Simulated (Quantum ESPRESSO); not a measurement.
# Carriers in Li3SF (invented, antiperovskite type), part 2 of 5

Wanted: the gap, valleys, effective masses and constant-relaxation-time transport of Li3SF (invented, antiperovskite type).

Quantum ESPRESSO 7.5; DFT PBEsol, scalar-relativistic, plane waves, GBRV ultrasoft pseudopotentials.

So far, gap on the ground-state mesh (eV): step 2 (a first look on a coarse mesh) 2.60.

## Step 3: Relaxing the structure

Gaps and masses hang on the geometry, which is therefore relaxed at this level first.

File relax.in:

```
&control
   calculation = 'vc-relax'
   prefix = 'x'
   outdir = './tmp'
   pseudo_dir = './pseudo'
   tprnfor = .true.
   tstress = .true.
   forc_conv_thr = 2.0d-05
   etot_conv_thr = 1.0d-07
   nstep = 40
/
&system
   ibrav = 0
   nat = 5
   ntyp = 3
   ecutwfc = 45.0
   ecutrho = 270.0
   occupations = 'fixed'
   nbnd = 13
/
&electrons
   conv_thr = 1.0d-11
   mixing_beta = 0.7
   electron_maxstep = 100
/
&ions
/
&cell
   press_conv_thr = 0.1
/
ATOMIC_SPECIES
 F      18.9984  F.upf
 S      32.0600  S.upf
 Li      6.9400  Li.upf
CELL_PARAMETERS angstrom
     5.200000000    0.000000000    0.000000000
     0.000000000    5.200000000    0.000000000
     0.000000000    0.000000000    5.200000000
ATOMIC_POSITIONS crystal
 F      0.000000000   0.000000000   0.000000000
 S      0.500000000   0.500000000   0.500000000
 Li     0.500000000   0.500000000   0.000000000
 Li     0.500000000   0.000000000   0.500000000
 Li     0.000000000   0.500000000   0.500000000
K_POINTS automatic
 4 4 4 0 0 0
```

The run is started by

```bash
$ OMP_NUM_THREADS=1 mpirun -n 4 pw.x -nk 4 -in relax.in > relax.out
```

The log of the run:

```text
[banner, memory and clock lines left out]
Program PWSCF v.7.5

     Message from routine setup:
     using ibrav=0 with symmetry is DISCOURAGED, use correct ibrav instead

     G-vector sticks info

     bravais-lattice index     =            0
     lattice parameter (alat)  =       9.8266  a.u.
     unit-cell volume          =     948.8698 (a.u.)^3
     number of atoms/cell      =            5
     number of atomic types    =            3
     number of electrons       =        22.00
     number of Kohn-Sham states=           13
     kinetic-energy cutoff     =      45.0000  Ry
     charge density cutoff     =     270.0000  Ry
     scf convergence threshold =      1.0E-11
     mixing beta               =       0.7000
     number of iterations used =            8  plain     mixing
     energy convergence thresh.=      1.0E-07
     force convergence thresh. =      2.0E-05
     press convergence thresh. =      1.0E-01
     Exchange-correlation= SLA  PW   PSX  PSC
                           (   1   4  10   8   0   0   0)
     nstep                     =           40

     celldm(1)=   9.826576  celldm(2)=   0.000000  celldm(3)=   0.000000
     celldm(4)=   0.000000  celldm(5)=   0.000000  celldm(6)=   0.000000

     crystal axes: (cart. coord. in units of alat)
               a(1) = (   1.000000   0.000000   0.000000 )
               a(2) = (   0.000000   1.000000   0.000000 )
               a(3) = (   0.000000   0.000000   1.000000 )

     reciprocal axes: (cart. coord. in units 2 pi/alat)
               b(1) = (  1.000000  0.000000  0.000000 )
               b(2) = (  0.000000  1.000000  0.000000 )
               b(3) = (  0.000000  0.000000  1.000000 )

     PseudoPot. # 1 for F  read from file:
     ./pseudo/F.upf
     Pseudo is Ultrasoft, Zval =  7.0
     Using radial grid of  799 points,  4 beta functions with:
                l(1) =   0
                l(2) =   0
                l(3) =   1
                l(4) =   1
     Q(r) pseudized with  8 coefficients,  rinner =    0.950   0.950   0.950

     PseudoPot. # 2 for S  read from file:
     ./pseudo/S.upf
     Pseudo is Ultrasoft + core correction, Zval =  6.0
     Using radial grid of  907 points,  6 beta functions with:
                l(1) =   0
                l(2) =   0
                l(3) =   1
                l(4) =   1
                l(5) =   2
                l(6) =   2
     Q(r) pseudized with  8 coefficients,  rinner =    1.300   1.300   1.300
                                                       1.300   1.300

     PseudoPot. # 3 for Li read from file:
     ./pseudo/Li.upf
     Pseudo is Ultrasoft, Zval =  3.0
     Using radial grid of  751 points,  5 beta functions with:
                l(1) =   0
                l(2) =   0
                l(3) =   0
                l(4) =   1
                l(5) =   1
     Q(r) pseudized with 10 coefficients,  rinner =    1.150   1.150   1.150

     atomic species   valence    mass     pseudopotential
     F                 7.00    18.99840     F ( 1.00)
     S                 6.00    32.06000     S ( 1.00)
     Li                3.00     6.94000     Li( 1.00)

     48 Sym. Ops., with inversion, found

   Cartesian axes

     site n.     atom                  positions (alat units)
         1        F      tau(   1) = (   0.0000000   0.0000000   0.0000000  )
         2        S      tau(   2) = (   0.5000000   0.5000000   0.5000000  )
         3        Li     tau(   3) = (   0.5000000   0.5000000   0.0000000  )
         4        Li     tau(   4) = (   0.5000000   0.0000000   0.5000000  )
         5        Li     tau(   5) = (   0.0000000   0.5000000   0.5000000  )

     number of k points=    10
                       cart. coord. in units 2pi/alat
        k(    1) = (   0.0000000   0.0000000   0.0000000), wk =   0.0312500
        k(    2) = (   0.0000000   0.0000000   0.2500000), wk =   0.1875000
        k(    3) = (   0.0000000   0.0000000  -0.5000000), wk =   0.0937500
        k(    4) = (   0.0000000   0.2500000   0.2500000), wk =   0.3750000
        k(    5) = (   0.0000000   0.2500000  -0.5000000), wk =   0.3750000
        k(    6) = (   0.0000000  -0.5000000  -0.5000000), wk =   0.0937500
        k(    7) = (   0.2500000   0.2500000   0.2500000), wk =   0.2500000
        k(    8) = (   0.2500000   0.2500000  -0.5000000), wk =   0.3750000
        k(    9) = (   0.2500000  -0.5000000  -0.5000000), wk =   0.1875000
        k(   10) = (  -0.5000000  -0.5000000  -0.5000000), wk =   0.0312500

     Dense  grid:    71111 G-vectors     FFT dimensions: (  54,  54,  54)

     Smooth grid:    38641 G-vectors     FFT dimensions: (  45,  45,  45)

     Initial potential from superposition of free atoms

     starting charge      20.6475, renormalised to      22.0000
     Starting wfcs are   23 randomized atomic wfcs

     per-process dynamical memory:    57.1 Mb

     Self-consistent Calculation

     iteration #  1     ecut=    45.00 Ry     beta= 0.70
     Davidson diagonalization with overlap
     ethr =  1.00E-02,  avg # of iterations =  2.0

     total energy              =    -115.58843645 Ry
     estimated scf accuracy    <       0.60718285 Ry

     iteration #  2     ecut=    45.00 Ry     beta= 0.70
     Davidson diagonalization with overlap
     ethr =  2.76E-03,  avg # of iterations =  3.0

     total energy              =    -115.79360708 Ry
     estimated scf accuracy    <       1.07227274 Ry

     iteration #  3     ecut=    45.00 Ry     beta= 0.70
     Davidson diagonalization with overlap
     ethr =  2.76E-03,  avg # of iterations =  2.0

     total energy              =    -115.89168130 Ry
     estimated scf accuracy    <       0.06015256 Ry

     iteration #  4     ecut=    45.00 Ry     beta= 0.70
     Davidson diagonalization with overlap
     ethr =  2.73E-04,  avg # of iterations =  3.9

     total energy              =    -115.91547443 Ry
     estimated scf accuracy    <       0.02610655 Ry

     iteration #  5     ecut=    45.00 Ry     beta= 0.70
     Davidson diagonalization with overlap
     ethr =  1.19E-04,  avg # of iterations =  2.0

     total energy              =    -115.91715199 Ry
     estimated scf accuracy    <       0.00209752 Ry

     iteration #  6     ecut=    45.00 Ry     beta= 0.70
     Davidson diagonalization with overlap
     ethr =  9.53E-06,  avg # of iterations =  5.0

     total energy              =    -115.91859917 Ry
     estimated scf accuracy    <       0.00165086 Ry

     iteration #  7     ecut=    45.00 Ry     beta= 0.70
     Davidson diagonalization with overlap
     ethr =  7.50E-06,  avg # of iterations =  1.1

     total energy              =    -115.91828232 Ry
[...]
Q(r) pseudized with  8 coefficients,  rinner =    0.950   0.950   0.950

     PseudoPot. # 2 for S  read from file:
     ./pseudo/S.upf
     Pseudo is Ultrasoft + core correction, Zval =  6.0
     Using radial grid of  907 points,  6 beta functions with:
[...]
l(4) =   1
                l(5) =   2
                l(6) =   2
     Q(r) pseudized with  8 coefficients,  rinner =    1.300   1.300   1.300
                                                       1.300   1.300

     PseudoPot. # 3 for Li read from file:
     ./pseudo/Li.upf
     Pseudo is Ultrasoft, Zval =  3.0
     Using radial grid of  751 points,  5 beta functions with:
                l(1) =   0
                l(2) =   0
                l(3) =   0
                l(4) =   1
                l(5) =   1
     Q(r) pseudized with 10 coefficients,  rinner =    1.150   1.150   1.150

     atomic species   valence    mass     pseudopotential
     F                 7.00    18.99840     F ( 1.00)
     S                 6.00    32.06000     S ( 1.00)
     Li                3.00     6.94000     Li( 1.00)

     48 Sym. Ops., with inversion, found

   Cartesian axes

     site n.     atom                  positions (alat units)
         1        F      tau(   1) = (   0.0000000   0.0000000   0.0000000  )
         2        S      tau(   2) = (   0.4291423   0.4291423   0.4291423  )
         3        Li     tau(   3) = (   0.4291423   0.4291423   0.0000000  )
         4        Li     tau(   4) = (   0.4291423   0.0000000   0.4291423  )
         5        Li     tau(   5) = (   0.0000000   0.4291423   0.4291423  )

     number of k points=    10
                       cart. coord. in units 2pi/alat
        k(    1) = (   0.0000000   0.0000000   0.0000000), wk =   0.0312500
        k(    2) = (   0.0000000   0.0000000   0.2912787), wk =   0.1875000
        k(    3) = (   0.0000000   0.0000000  -0.5825574), wk =   0.0937500
        k(    4) = (   0.0000000   0.2912787   0.2912787), wk =   0.3750000
        k(    5) = (   0.0000000   0.2912787  -0.5825574), wk =   0.3750000
        k(    6) = (   0.0000000  -0.5825574  -0.5825574), wk =   0.0937500
        k(    7) = (   0.2912787   0.2912787   0.2912787), wk =   0.2500000
        k(    8) = (   0.2912787   0.2912787  -0.5825574), wk =   0.3750000
        k(    9) = (   0.2912787  -0.5825574  -0.5825574), wk =   0.1875000
        k(   10) = (  -0.5825574  -0.5825574  -0.5825574), wk =   0.0312500

     Dense  grid:    45025 G-vectors     FFT dimensions: (  45,  45,  45)

     Smooth grid:    24405 G-vectors     FFT dimensions: (  40,  40,  40)

     Initial potential from superposition of free atoms

     starting charge      20.6475, renormalised to      22.0000
     Starting wfcs are   23 randomized atomic wfcs

     per-process dynamical memory:    49.4 Mb

     Self-consistent Calculation

[...]
total energy              =    -116.01336736 Ry
[...]
iteration # 17     ecut=    45.00 Ry     beta= 0.70
     Davidson diagonalization with overlap
     ethr =  2.39E-12,  avg # of iterations =  2.2

     total energy              =    -116.01336736 Ry
     estimated scf accuracy    <          1.4E-10 Ry

     iteration # 18     ecut=    45.00 Ry     beta= 0.70
     Davidson diagonalization with overlap
     ethr =  6.56E-13,  avg # of iterations =  2.1

     total energy              =    -116.01336736 Ry
     estimated scf accuracy    <          3.9E-11 Ry

     iteration # 19     ecut=    45.00 Ry     beta= 0.70
     Davidson diagonalization with overlap
     ethr =  1.78E-13,  avg # of iterations =  3.1

     total energy              =    -116.01336736 Ry
     estimated scf accuracy    <          3.0E-12 Ry

     iteration # 20     ecut=    45.00 Ry     beta= 0.70
     Davidson diagonalization with overlap
     ethr =  1.00E-13,  avg # of iterations =  1.1

     total energy              =    -116.01336736 Ry
     estimated scf accuracy    <          3.1E-12 Ry

     iteration # 21     ecut=    45.00 Ry     beta= 0.70
     Davidson diagonalization with overlap
     ethr =  1.00E-13,  avg # of iterations =  1.0

     total energy              =    -116.01336736 Ry
     estimated scf accuracy    <          2.1E-12 Ry

     iteration # 22     ecut=    45.00 Ry     beta= 0.70
     Davidson diagonalization with overlap
     ethr =  1.00E-13,  avg # of iterations =  1.0

     total energy              =    -116.01336736 Ry
     estimated scf accuracy    <          5.0E-13 Ry

     iteration # 23     ecut=    45.00 Ry     beta= 0.70
     Davidson diagonalization with overlap
     ethr =  1.00E-13,  avg # of iterations =  1.0

     total energy              =    -116.01336736 Ry
     estimated scf accuracy    <          1.6E-13 Ry

     iteration # 24     ecut=    45.00 Ry     beta= 0.70
     Davidson diagonalization with overlap
     ethr =  1.00E-13,  avg # of iterations =  1.0

     End of self-consistent calculation

          k = 0.0000 0.0000 0.0000 (  3071 PWs)   bands (ev):

[...]
k = 0.0000 0.0000 0.2913 (  3054 PWs)   bands (ev):

[...]
k = 0.0000 0.0000-0.5826 (  3026 PWs)   bands (ev):

   -43.8537 -43.8480 -43.8427 -19.0995 -10.7639  -1.7754  -1.5281  -1.5281
    -1.0881  -0.8684  -0.8684   5.8617   5.9450

          k = 0.0000 0.2913 0.2913 (  3031 PWs)   bands (ev):

   -43.8551 -43.8453 -43.8439 -19.0996 -10.7627  -1.8971  -1.6889  -1.5998
    -0.9504  -0.7753  -0.5686   4.5814   6.1931

          k = 0.0000 0.2913-0.5826 (  3040 PWs)   bands (ev):

   -43.8520 -43.8480 -43.8442 -19.0977 -10.7896  -1.8768  -1.8165  -1.4569
    -0.8457  -0.7003  -0.6732   4.5659   6.3580

          k = 0.0000-0.5826-0.5826 (  3048 PWs)   bands (ev):

   -43.8482 -43.8479 -43.8479 -19.0958 -10.8151  -1.9667  -1.9667  -1.3822
    -0.8227  -0.4545  -0.4545   3.6861   7.1046

          k = 0.2913 0.2913 0.2913 (  3058 PWs)   bands (ev):

   -43.8536 -43.8453 -43.8453 -19.0977 -10.7900  -1.7398  -1.7088  -1.7088
    -0.7711  -0.7191  -0.7191   4.7901   5.9898

          k = 0.2913 0.2913-0.5826 (  3078 PWs)   bands (ev):

   -43.8508 -43.8480 -43.8453 -19.0958 -10.8171  -1.7951  -1.7839  -1.3873
    -1.0047  -0.6725  -0.5994   4.6673   5.3492

          k = 0.2913-0.5826-0.5826 (  3072 PWs)   bands (ev):

   -43.8480 -43.8479 -43.8479 -19.0939 -10.8442  -1.7450  -1.7450  -1.3129
    -0.9927  -0.6572  -0.6572   4.1825   5.4173

          k =-0.5826-0.5826-0.5826 (  3112 PWs)   bands (ev):

   -43.8479 -43.8479 -43.8479 -19.0920 -10.8730  -1.2442  -1.2442  -1.2442
    -1.1441  -1.1441  -1.1441   4.7468   4.7468

     highest occupied, lowest unoccupied level (ev):    -0.4545    3.4432

!    total energy              =    -116.01336736 Ry
     estimated scf accuracy    <          1.3E-14 Ry

     The total energy is the sum of the following terms:
     one-electron contribution =     -64.53928594 Ry
     hartree contribution      =      35.46716729 Ry
     xc contribution           =     -27.61535507 Ry
     ewald contribution        =     -59.32589364 Ry

     convergence has been achieved in  24 iterations

     Forces acting on atoms (cartesian axes, Ry/au):

     atom    1 type  1   force =     0.00000000    0.00000000    0.00000000
     atom    2 type  2   force =     0.00000000    0.00000000    0.00000000
     atom    3 type  3   force =     0.00000000    0.00000000    0.00000000
     atom    4 type  3   force =     0.00000000    0.00000000    0.00000000
     atom    5 type  3   force =     0.00000000    0.00000000    0.00000000

     Total force =     0.000000     Total SCF correction =     0.000000

     Computing stress (Cartesian axis) and pressure

          total   stress  (Ry/bohr**3)                   (kbar)     P=       -0.08
  -0.00000054   0.00000000   0.00000000           -0.08        0.00        0.00
   0.00000000  -0.00000054   0.00000000            0.00       -0.08        0.00
   0.00000000   0.00000000  -0.00000054            0.00        0.00       -0.08

     XML data file, charge density, pseudopotentials, collected wavefunctions
```

The job ended after 75 s (4 MPI ranks of Intel Xeon Platinum 8559C (Emerald Rapids), shared host; peak memory 0.16 GiB; 5 min of CPU time).

Relaxation path:

| step | energy less that of the first step (eV) | largest force (eV/Å) | volume (Å³) |
| --- | --- | --- | --- |
| 1 | 0.0000 | 0.0000 | 140.61 |
| 2 | -0.1360 | 0.0000 | 136.67 |
| 3 | -0.3320 | 0.0000 | 130.89 |
| 4 | -0.6048 | 0.0000 | 122.54 |
| 5 | -0.9514 | 0.0000 | 110.69 |
| 6 | -1.2649 | 0.0000 | 94.39 |
| 7 | -1.2885 | 0.0000 | 86.84 |
| 8 | -1.2930 | 0.0000 | 89.08 |
| 9 | -1.2930 | 0.0000 | 88.91 |
| 10 | -1.2930 | 0.0000 | 88.90 |
| 11 | -1.2916 | 0.0000 | 88.90 |

| cell as run | before | after | change |
| --- | --- | --- | --- |
| a (Å) | 5.200 | 4.463 | -14.2 % |
| b (Å) | 5.200 | 4.463 | -14.2 % |
| c (Å) | 5.200 | 4.463 | -14.2 % |
| volume (Å³/atom) | 28.12 | 17.78 | -36.8 % |

Final coordinates:

```cif
data_structure
_symmetry_space_group_name_H-M 'P 1'
_symmetry_Int_Tables_number 1
_cell_length_a 4.4631
_cell_length_b 4.4631
_cell_length_c 4.4631
_cell_angle_alpha 90.000
_cell_angle_beta 90.000
_cell_angle_gamma 90.000
_cell_volume 88.90
loop_
_atom_site_label
_atom_site_type_symbol
_atom_site_fract_x
_atom_site_fract_y
_atom_site_fract_z
_atom_site_occupancy
F1 F 0.00000 0.00000 0.00000 1
S2 S 0.50000 0.50000 0.50000 1
Li3 Li 0.50000 0.50000 0.00000 1
Li4 Li 0.50000 0.00000 0.50000 1
Li5 Li 0.00000 0.50000 0.50000 1
```

This step gave:

| Property | Result |
| --- | --- |
| free energy | -1578.4423 eV |
| energy per atom | -315.6885 eV |
| volume per atom | 17.78 Å³ |
| pressure | -0.008 GPa |
| gap on the ground-state mesh | 3.898 eV |

The cell shrank by 36.8 % in volume.

(Part 2 of 5 ends here.)

[Launcher and loader lines and one remark on files are left out of these logs.]

[Logs are printed without paths, hosts, clocks, repeated set-up lines and the standing remarks that a program may print on its own settings, such as how far it seeks lower states.]

[Hosts, paths, dates, database ids (printed as entryN), source tags and the programs' standing remarks are cut or masked in the printed files.]
